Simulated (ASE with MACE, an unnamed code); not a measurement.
**Site preference of Mn in place of Cu in Σ13 (320)[001] symmetric tilt boundary in Cu with 13 % Al, 8 of 10 solute atoms at the boundaries (76 atoms)**

At which site of Σ13 (320)[001] symmetric tilt boundary in Cu with 13 % Al, 8 of 10 solute atoms at the boundaries (76 atoms) does Mn in place of Cu cost least, and what about the site decides it?

Method: Kohn-Sham DFT, PBE, PAW (set soft_2), plane waves, in the unnamed code.

## (1) The starting structure

The cell holds 76 atoms: 10 Al and 66 Cu. Cell: a = 7.370 Å, b = 6.894 Å, c = 19.810 Å, α = 90.0°, β = 90.0°, γ = 74.5°. It derives from Cu and Al. Two grains of Cu, mirror images, two boundaries a cell, the joint chosen and relaxed with the MACE-MP-0b2 potential; the cell scaled by Vegard's rule for 10 Al among 76 atoms, 8 of them put at random on the 25 sites nearest the other grain and the rest on the 25 sites farthest from it; atoms relaxed with that potential at fixed cell. Lattice constants are starting values near those of PBE. Regions: lower grain, 42 atoms (5 Al and 37 Cu); upper grain, 34 atoms (29 Cu and 5 Al).

## (2) Single point at the start

The forces at the start show how far the geometry lies from a minimum of this functional.

Contents of input.yaml:

```yaml
crystal:
  lattice:
    - [7.36996, 0.0, 0.0]
    - [1.84249, 6.64319, 0.0]
    - [0.0, 0.0, 19.8096]
  atoms:
    - { symbol: Al, position: [0.17894, 0.26142, 0.00128] }
    - { symbol: Cu, position: [0.28938, 0.84666, 0.99952] }
    - { symbol: Al, position: [0.39124, 0.49372, 0.0588] }
    - { symbol: Cu, position: [0.48386, 0.07926, 0.06623] }
    - { symbol: Cu, position: [0.06979, 0.69569, 0.09464] }
    - { symbol: Cu, position: [0.17738, 0.31032, 0.1253] }
    - { symbol: Cu, position: [0.27039, 0.92036, 0.14178] }
    - { symbol: Cu, position: [0.36448, 0.54919, 0.18048] }
    - { symbol: Cu, position: [0.46175, 0.1465, 0.19586] }
    - { symbol: Cu, position: [0.05711, 0.77464, 0.2269] }
    - { symbol: Al, position: [0.15465, 0.38225, 0.24974] }
    - { symbol: Cu, position: [0.25149, 0.99329, 0.27525] }
    - { symbol: Cu, position: [0.34613, 0.61975, 0.30621] }
    - { symbol: Cu, position: [0.44578, 0.2195, 0.32011] }
    - { symbol: Cu, position: [0.03582, 0.85091, 0.35744] }
    - { symbol: Cu, position: [0.13335, 0.46239, 0.37286] }
    - { symbol: Cu, position: [0.23295, 0.06697, 0.40702] }
    - { symbol: Cu, position: [0.31961, 0.69768, 0.43303] }
    - { symbol: Cu, position: [0.4206, 0.30227, 0.43784] }
    - { symbol: Cu, position: [0.01879, 0.92786, 0.49988] }
    - { symbol: Cu, position: [0.12254, 0.50987, 0.49763] }
    - { symbol: Cu, position: [0.37801, 0.45046, 0.94041] }
    - { symbol: Al, position: [0.50662, 0.05236, 0.93476] }
    - { symbol: Cu, position: [0.07819, 0.70336, 0.90994] }
    - { symbol: Al, position: [0.16366, 0.31406, 0.86744] }
    - { symbol: Cu, position: [0.2695, 0.92359, 0.86068] }
    - { symbol: Cu, position: [0.36525, 0.54735, 0.821] }
    - { symbol: Cu, position: [0.46335, 0.15391, 0.80438] }
    - { symbol: Cu, position: [0.06126, 0.77747, 0.77702] }
    - { symbol: Cu, position: [0.15169, 0.39358, 0.74611] }
    - { symbol: Cu, position: [0.24796, 0.00108, 0.72555] }
    - { symbol: Cu, position: [0.34253, 0.62649, 0.69584] }
    - { symbol: Cu, position: [0.44139, 0.21923, 0.67814] }
    - { symbol: Cu, position: [0.03976, 0.85096, 0.64094] }
    - { symbol: Al, position: [0.14381, 0.45614, 0.62091] }
    - { symbol: Cu, position: [0.23278, 0.0648, 0.59001] }
    - { symbol: Cu, position: [0.3282, 0.69212, 0.56354] }
    - { symbol: Cu, position: [0.43322, 0.28858, 0.55507] }
    - { symbol: Cu, position: [0.68488, 0.26343, 0.00025] }
    - { symbol: Cu, position: [0.79573, 0.8296, 0.00165] }
    - { symbol: Cu, position: [0.87875, 0.46544, 0.06114] }
    - { symbol: Al, position: [0.96827, 0.06313, 0.06867] }
    - { symbol: Cu, position: [0.58215, 0.71177, 0.09619] }
    - { symbol: Cu, position: [0.66909, 0.3098, 0.1279] }
    - { symbol: Cu, position: [0.769, 0.92118, 0.1476] }
    - { symbol: Cu, position: [0.86181, 0.54677, 0.18038] }
    - { symbol: Cu, position: [0.96382, 0.15047, 0.19632] }
    - { symbol: Cu, position: [0.5561, 0.77232, 0.22862] }
    - { symbol: Cu, position: [0.65425, 0.38315, 0.25013] }
    - { symbol: Cu, position: [0.75036, 0.9958, 0.2757] }
    - { symbol: Cu, position: [0.84393, 0.62069, 0.30551] }
    - { symbol: Cu, position: [0.94314, 0.22103, 0.32116] }
    - { symbol: Cu, position: [0.53926, 0.84821, 0.35985] }
    - { symbol: Cu, position: [0.63655, 0.45737, 0.37184] }
    - { symbol: Cu, position: [0.73269, 0.07, 0.40927] }
    - { symbol: Cu, position: [0.83126, 0.69885, 0.43389] }
    - { symbol: Cu, position: [0.92829, 0.30177, 0.43888] }
    - { symbol: Cu, position: [0.5197, 0.92484, 0.49889] }
    - { symbol: Al, position: [0.62056, 0.51664, 0.49421] }
    - { symbol: Cu, position: [0.88396, 0.47263, 0.942] }
    - { symbol: Cu, position: [0.97828, 0.07625, 0.93417] }
    - { symbol: Cu, position: [0.57173, 0.68677, 0.9085] }
    - { symbol: Cu, position: [0.67714, 0.30418, 0.87437] }
    - { symbol: Cu, position: [0.77677, 0.9117, 0.85661] }
    - { symbol: Cu, position: [0.85944, 0.54579, 0.82168] }
    - { symbol: Cu, position: [0.95902, 0.15001, 0.80201] }
    - { symbol: Cu, position: [0.54984, 0.78205, 0.77639] }
    - { symbol: Cu, position: [0.65062, 0.38999, 0.75056] }
    - { symbol: Cu, position: [0.74853, 0.00783, 0.72555] }
    - { symbol: Al, position: [0.84168, 0.64055, 0.70062] }
    - { symbol: Cu, position: [0.94465, 0.22794, 0.6774] }
    - { symbol: Cu, position: [0.53516, 0.84764, 0.6408] }
    - { symbol: Al, position: [0.62883, 0.45001, 0.62707] }
    - { symbol: Cu, position: [0.73641, 0.05734, 0.59124] }
    - { symbol: Cu, position: [0.82715, 0.68563, 0.56629] }
    - { symbol: Cu, position: [0.9203, 0.29616, 0.55677] }
kpoints:
  mp_grid: { grid: [2, 2, 1] }
hamiltonian:
  xc: pbe
scf:
  occupations: { method: fermi_dirac, width: 0.1 }
output:
  forces: true
```

Run with:

```bash
> dft run input.yaml --threads 6 --pin off --max-ram 102400MiB --backend cuda --events-out ev --progress --plain --runs-dir out
```

Numbers of over 12 decimals in the logs are rounded to 6 here.

The log of the run:

```text
Engine: dft, x86_64-unknown-linux-gnu
Pseudopotentials: kind: paw
Pseudopotential: Al, paw, valence charge 3, recommended cutoff 420 eV (normal), Al.paw
Pseudopotential: Cu, paw, valence charge 19, recommended cutoff 420 eV (normal), Cu.paw
[... 5 lines on functional and potentials left out ...]
device memory: the entry about to start is reckoned to put 16.6 GiB on a device that reports 70.1 GiB free
GPU FFT provider: cuFFT
GPU libraries: cuBLAS 13.8.2, cuFFT 12.4.0, cuSOLVER 12.3.4
Crystal: 76 atoms, lattice volume = 969.879 Å³
Basis set: ecut = 420 eV, 18961 PW (Γ), exchange–correlation on 100×96×270 points (8 copies of the dense FFT grid, shifted against one another)
Bands: 718, of which v1, the nominal top of the filled ones, is band 642 counted from 1 (641 counted from 0)
Symmetry: 1 space group operations
Space group: P1 (ITA 1), of the structure as read, at distance tolerance 9.9e-5 Å
k-points: 4
[... 5 lines on functional and potentials left out ...]
Initial density: superposition of atomic densities (neutral atoms: chi_scale 0, normalization atom), corrected by the library's trained network
Initial wavefunctions: pseudopotential atomic-orbital guess
GPU buffer pool allocated for 324000 grid points (all kernels)
GPU transforms: local potential and band sums: pruned to the plane-wave sphere, on 50×48×135
Functional: x = pbe(κ = 0.804, μ = 0.219515), c = pbe(β = 0.066725)
SCF iter   1: F=—  HF=-442638.163493 eV  |F-HF|=—  |Δ(HF+E_count)|=         —  Δρ=3.95e-3  dr2=1.12e0  ethr=1.77e-3  ⟨swp⟩=5.0  Hψ=8539  notcnv=0  defer=137
preconditioner: auto → Kerker (q_TF=auto, 2.859 Å⁻¹)  [metal: Δε(μ)=0.008 eV  Ē_g=6.754 eV  σ=0.100 eV  W_gap=0.02  n_scr=378 (ndim 8)  ℏωp=32.8 eV  f_vac=0.001  D(μ)=21.33/eV (n_scr^D=132)]
SCF iter   2: F=—  HF=-442638.143823 eV  |F-HF|=—  |Δ(HF+E_count)|=   1.97e-2  Δρ=1.52e-3  dr2=4.87e-1  ethr=8.71e-5  ⟨swp⟩=1.2  Hψ=3428  notcnv=0  defer=145
SCF iter   3: F=—  HF=-442638.145929 eV  |F-HF|=—  |Δ(HF+E_count)|=   2.11e-3  Δρ=1.59e-3  dr2=2.14e-1  ethr=3.79e-5  ⟨swp⟩=1.0  Hψ=2718  notcnv=0  defer=145
SCF iter   4: F=—  HF=-442638.152548 eV  |F-HF|=—  |Δ(HF+E_count)|=   6.62e-3  Δρ=4.37e-4  dr2=9.44e-3  ethr=1.67e-5  ⟨swp⟩=1.0  Hψ=2718  notcnv=0  defer=145
SCF iter   5: F=—  HF=-442638.155500 eV  |F-HF|=—  |Δ(HF+E_count)|=   2.95e-3  Δρ=1.75e-4  dr2=1.37e-3  ethr=7.35e-7  ⟨swp⟩=1.0  Hψ=2718  notcnv=0  defer=145
SCF iter   6: F=—  HF=-442638.125133 eV  |F-HF|=—  |Δ(HF+E_count)|=   3.04e-2  Δρ=1.23e-4  dr2=2.11e-4  ethr=1.07e-7  ⟨swp⟩=2.0  Hψ=3924  notcnv=0  defer=145
SCF iter   7: F=—  HF=-442638.125102 eV  |F-HF|=—  |Δ(HF+E_count)|=   3.10e-5  Δρ=4.08e-5  dr2=4.86e-5  ethr=1.65e-8  ⟨swp⟩=2.0  Hψ=5017  notcnv=0  defer=145
SCF iter   8: F=—  HF=-442638.141671 eV  |F-HF|=—  |Δ(HF+E_count)|=   1.66e-2  Δρ=1.79e-5  dr2=7.41e-6  ethr=3.78e-9  ⟨swp⟩=2.0  Hψ=4269  notcnv=0  defer=145
SCF iter   9: F=—  HF=-442638.141671 eV  |F-HF|=—  |Δ(HF+E_count)|=   3.69e-7  Δρ=1.04e-5  dr2=1.10e-6  ethr=5.77e-10  ⟨swp⟩=2.0  Hψ=5282  notcnv=0  defer=145
SCF iter  10: F=—  HF=-442638.141671 eV  |F-HF|=—  |Δ(HF+E_count)|=   6.10e-8  Δρ=7.25e-6  dr2=5.31e-7  ethr=8.55e-11  ⟨swp⟩=2.0  Hψ=5293  notcnv=0  defer=145
SCF iter  11: F=—  HF=-442638.141671 eV  |F-HF|=—  |Δ(HF+E_count)|=   8.16e-8  Δρ=2.46e-6  dr2=1.30e-7  ethr=4.14e-11  ⟨swp⟩=2.0  Hψ=5279  notcnv=0  defer=145
SCF iter  12: F=-442638.141671 eV  HF=-442638.141671 eV  |F-HF|=1.49e-8  |Δ(HF+E_count)|=   1.28e-8  Δρ=9.27e-7  dr2=1.66e-8  ethr=7.79e-12  ⟨swp⟩=3.0  Hψ=7555  notcnv=0
SCF 1 converged in 12 iterations: F = -442638.141671 eV  dr2 = 1.66e-8
  greatest PAW one-centre occupation: 1.000 electrons in one spin orbital (limit 2), on the Cu atom at site 19 (counted from 0), in its partial waves of l = 0
SCF converged after 12 iterations
Free energy (F): -442638.141671 eV
Harris-Foulkes:  -442638.141671 eV  (|F-HF|=1.49e-8)
Internal energy: -442637.414133 eV  (E = F + TS)
E sigma→0 (E₀):  -442637.777902 eV
Entropy (-TS):   -0.727538 eV (-9.573 meV/atom)
Fermi energy:    14.758938 eV
--- Per-component energies (eV) ---
  E_band       = -26084.486678
  E_kinetic    = 20009.083501
  E_local      = -316025.099790  (includes V_loc(G=0)·N_el)
  E_nonlocal   = 25835.876228
  E_hartree    = 140941.280640
  E_xc         = -6297.645254
  E_vxc        = -7902.662118  (∫ρ·V_xc dr)
  E_paw        = -114436.706895  (= ΣΔE_a)
  E_vpaw       = -29884.291623  (= ΣTr[D̂ρ^β])
  E_aug_tail   = 0.018881  (compensation charges beyond the density's cutoff)
  E_ewald      = -192664.221444
  E_smearing   = -0.727538  (= −TS)
  E_closure    = -0.000000  (closes the sum)
  Σ components = -442638.141671   (vs F -442638.141671, Δ=0.00e0)
--- Forces (eV/Å), atoms counted from 1 ---
  atom   1  Al     0.00062943     0.05174623     0.02250884
  atom   2  Cu     0.01378515     0.00195412     0.02551174
  atom   3  Al    -0.00218988    -0.06217281    -0.01303526
  atom   4  Cu     0.02604610     0.07282054    -0.07231530
  atom   5  Cu     0.03779841    -0.01885073     0.03849980
  atom   6  Cu     0.02500017     0.07621057    -0.05066453
  atom   7  Cu    -0.07090384    -0.06237420    -0.03345409
  atom   8  Cu     0.02821548     0.00223076    -0.04585706
  atom   9  Cu    -0.01444924    -0.01401293     0.07652056
  atom  10  Cu    -0.07320263    -0.07426775    -0.00504483
  atom  11  Al    -0.02758994     0.08043053     0.03625278
  atom  12  Cu     0.04705528     0.02148842     0.03715597
  atom  13  Cu    -0.03454836    -0.02040011    -0.12174698
  atom  14  Cu    -0.02324709     0.03143146     0.09985427
[...]
atom  75  Cu     0.04177853    -0.01502606     0.02260780
  atom  76  Cu    -0.00310372    -0.01326112     0.00623923
  max |Σ_I F_I| component: 1.68e-5 eV/Å
```

The job ended after 3.6 s (1 × NVIDIA H100 80GB HBM3 with 6 threads of AMD EPYC 7R13 (Zen 3), shared host; peak memory 1.3 GiB).

Reading the cycles: dr2 is the Hartree energy of the density residual (eV), the measure of convergence; HF is the Harris–Foulkes estimate of the energy, which meets the free energy F at convergence.

That memory is the host's; the program planned 16.6 GiB on the GPU.

The r.m.s. force at the start is 0.051 eV/Å.

## (3) Relaxation

With the cell held, the atoms are moved downhill towards a nearby minimum.

Contents of input.yaml:

```yaml
crystal:
  lattice:
    - [7.36996, 0.0, 0.0]
    - [1.84249, 6.64319, 0.0]
    - [0.0, 0.0, 19.8096]
  atoms:
    [... the 76 atom lines of step 2 ...]
kpoints:
  mp_grid: { grid: [2, 2, 1] }
hamiltonian:
  xc: pbe
scf:
  occupations: { method: fermi_dirac, width: 0.1 }
output:
  forces: true
relax:
  f_tol: 0.05
  max_steps: 150
```

The log of the run:

```text
[...]
GPU FFT provider: cuFFT
GPU libraries: cuBLAS 13.8.2, cuFFT 12.4.0, cuSOLVER 12.3.4
Crystal: 76 atoms, lattice volume = 969.879 Å³
Basis set: ecut = 420 eV, 18961 PW (Γ), exchange–correlation on 100×96×270 points (8 copies of the dense FFT grid, shifted against one another)
Bands: 771, of which v1, the nominal top of the filled ones, is band 642 counted from 1 (641 counted from 0)
Symmetry: 1 space group operations
[...]
k-points: 4
[...]
GPU buffer pool allocated for 324000 grid points (all kernels)
[...]
SCF iter   1: F=—  HF=-442638.165418 eV  |F-HF|=—  |Δ(HF+E_count)|=         —  Δρ=3.98e-3  dr2=1.10e0  ethr=1.77e-3  ⟨swp⟩=5.0  Hψ=10767  notcnv=0  defer=270
[...]
SCF iter   7: F=-442638.141643 eV  HF=-442638.141673 eV  |F-HF|=3.02e-5  |Δ(HF+E_count)|=   1.17e-5  Δρ=3.97e-5  dr2=3.52e-5  ethr=4.87e-9  ⟨swp⟩=2.0  Hψ=8389  notcnv=0
SCF 1 converged in 7 iterations: F = -442638.141643 eV  dr2 = 3.52e-5
[...]
relax step   1: F+E_penalty+E_count = -442638.14164325 eV  Δ(F+E_penalty+E_count) = +0.000e0 eV  max|allowed force component| = 2.099e-1 eV/Å  Δτ_max = 0.0000 Å  (7 SCF iters, dr2 threshold 6.25e-5 eV, accepted)
[...]
relax step   2: F+E_penalty+E_count = -442638.17435053 eV  Δ(F+E_penalty+E_count) = -3.271e-2 eV  max|allowed force component| = 1.198e-1 eV/Å  Δτ_max = 0.0185 Å  (6 SCF iters, dr2 threshold 2.75e-6 eV, accepted)
[...]
relax step   3: F+E_penalty+E_count = -442638.21269781 eV  Δ(F+E_penalty+E_count) = -3.835e-2 eV  max|allowed force component| = 4.292e-2 eV/Å  Δτ_max = 0.0729 Å  (10 SCF iters, accepted)
SCF converged after 10 iterations
Free energy (F): -442638.212698 eV
[...]
Internal energy: -442637.498583 eV  (E = F + TS)
E sigma→0 (E₀):  -442637.855640 eV
Entropy (-TS):   -0.714115 eV (-9.396 meV/atom)
Fermi energy:    14.759219 eV
[...]
--- Forces (eV/Å), atoms counted from 1 ---
  atom   1  Al     0.01867172    -0.01488238     0.00426878
  atom   2  Cu    -0.00782639     0.01209476    -0.02533967
  atom   3  Al     0.00492817    -0.00361360    -0.00326145
  atom   4  Cu    -0.00392179     0.00369684     0.00196257
  atom   5  Cu     0.00507748    -0.00884972    -0.01964814
  atom   6  Cu    -0.00569618    -0.01531784     0.00723760
  atom   7  Cu     0.00319638     0.00988577     0.01484934
  atom   8  Cu    -0.00632367    -0.00765138     0.01352890
  atom   9  Cu     0.01203708     0.01058649    -0.01553353
  atom  10  Cu     0.01294946    -0.00260086    -0.00081804
  atom  11  Al     0.00512947     0.00929683    -0.00629398
  atom  12  Cu    -0.00144467     0.00021845    -0.00107741
  atom  13  Cu     0.00488527     0.00482452     0.01446869
  atom  14  Cu     0.00987995    -0.00828087    -0.02334889
[...]
atom  75  Cu    -0.01226744    -0.00899425    -0.00185724
  atom  76  Cu    -0.00302216    -0.00138828    -0.00304048
  max |Σ_I F_I| component: 9.96e-6 eV/Å
--- Relaxed structure (3 steps of the walk, 3 accepted, 0 SCFs on fresh bases) ---
  F+E_penalty+E_count = -442638.21269781 eV   max|allowed force component| = 4.292e-2 eV/Å
  atoms:
    - { symbol: Al, position: [0.177557, 0.273586, 0.00209206] }
    - { symbol: Cu, position: [0.292267, 0.851643, 1.000661] }
    - { symbol: Al, position: [0.394560, 0.499473, 0.058216] }
    - { symbol: Cu, position: [0.484191, 0.082814, 0.065915] }
[...]
- { symbol: Cu, position: [0.921684, 0.289487, 0.556273] }
```

The job ended after 7.6 s (1 × NVIDIA H100 80GB HBM3 with 6 threads; peak memory 1.4 GiB; 15 s of CPU time).

That memory is the host's; the program planned 16.9 GiB on the GPU.

The relaxation converged after 3 steps, 0.0711 eV below its start, with a largest force component of 0.043 eV/Å.

(Continued in part 2 of 3.)

[Logs are printed without paths, hosts, clocks, repeated set-up lines and the standing remarks that a program may print on its own settings, such as how far it seeks lower states.]

[Hosts, paths, dates, database ids (printed as entryN), source tags and the programs' standing remarks are cut or masked in the printed files.]
